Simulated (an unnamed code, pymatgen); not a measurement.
# MoBrN: how the pattern answers the Mo site 1 moved along a free direction

Space group R-3m (no. 166), a = 3.5080 Å, c = 31.9372 Å.

```csv
site,atom,x,y,z
6c,Mo,1/3,2/3,0.7960
6c,Br,2/3,1/3,0.7354
6c,N,1/3,2/3,0.8602
```

A made-up structure: cell and coordinates come from a PBE relaxation of a made-up starting structure.

Calculated pattern (pymatgen): kinematic powder X-ray diffraction, neutral independent atoms without anomalous dispersion, Lorentz-polarisation factor of an unpolarised beam without monochromator, isotropic B of 1.22 Å² (Mo), 1.23 Å² (Br) and 1.48 Å² (N). In this Laue class inequivalent planes fall at the same angle; a line is named by one strong member, which may differ between radiations.

Radiation: Cu Kα (mean) X-rays, λ = 1.54184 Å; lines of intensity 0.1 or more. Sites are counted in the order of the table. The series: the Mo site 1 moved along a free direction, symmetry kept. The site goes to (0.3333, 0.6667, 0.7949); (0.3333, 0.6667, 0.7914) at the smallest and largest shift.

Line positions don't change along the series; relative intensities do.

| 2θ (°) | hkl | shift (Å) = 0 | 0.0371 | 0.1483 |
| --- | --- | --- | --- | --- |
| 16.66 | 006 | 14.1 | 16.8 | 26.4 |
| 25.09 | 009 | 0.3 | <0.1 | 0.2 |
| 29.54 | 101 | 0.1 | 0.2 | 0.3 |
| 29.94 | 012 | 0.6 | 0.7 | 1.3 |
| 31.51 | 104 | 100.0 | 100.0 | 100.0 |
| 32.64 | 015 | 4.7 | 3.9 | 2.3 |
| 33.68 | 0 0 12 | 4.1 | 4.4 | 4.8 |
| 35.50 | 107 | 31.1 | 29.3 | 23.8 |
| 37.19 | 018 | 24.3 | 24.8 | 25.3 |
| 41.00 | 1 0 10 | 7.9 | 9.6 | 15.9 |
| 42.46 | 0 0 15 | 17.7 | 16.8 | 13.3 |
| 43.10 | 0 1 11 | 34.7 | 32.9 | 26.4 |
| 47.60 | 1 0 13 | 1.8 | 2.6 | 5.5 |
| 50.00 | 0 1 14 | 0.5 | 1.0 | 3.5 |
| 51.51 | 0 0 18 | 0.7 | 0.4 | <0.1 |
| 52.15 | 110 | 29.5 | 29.4 | 29.3 |
| 52.90 | 113 | 5.9 | 5.6 | 4.8 |
| 55.05 | 1 0 16 | 0.3 | 0.5 | 0.7 |
| 55.13 | 116 | 3.1 | 3.7 | 5.7 |
| 57.70 | 0 1 17 | 2.8 | 3.7 | 6.9 |
| 58.72 | 119 | 0.1 | <0.1 | <0.1 |

Among lines that reach an intensity of 2 and stay in both lists, at shift (Å) = 0.1483 0 1 14 rises most in proportion (0.5 to 3.5) and 015 falls most (4.7 to 2.3). Each list is scaled to its own strongest line, so a change of that line moves all others; ratios of lines are what counts.

**Question.** A further sample has I(0 1 14) = 1.63 and I(015) = 3.32. What is shift (Å)?

The ratio I(0 1 14)/I(015) runs 0.103 at 0, 0.244 at 0.0371, 1.548 at 0.1483. The sample's 0.491 interpolates to 0.079 on a logarithmic scale of the ratio; the value used was 0.0741.

Measured cost of this study's runs, whether or not they are used above (MoBrN), all on 4 threads of Arm Neoverse V2, shared host:

| program | run | level | atoms | k-mesh | cutoff | runs | wall time |
| --- | --- | --- | --- | --- | --- | --- | --- |
| pymatgen | X-ray powder pattern | – | – | – | – | 4 | 1.3 to 1.4 s each |
| unnamed code | cell relaxation | PBE | 6 | 8×8×8 | 420 eV | 1 | 37 s |

[Logs are printed without paths, hosts, clocks, repeated set-up lines and the standing remarks that a program may print on its own settings, such as how far it seeks lower states.]

[A formula made up here can match a known compound.]
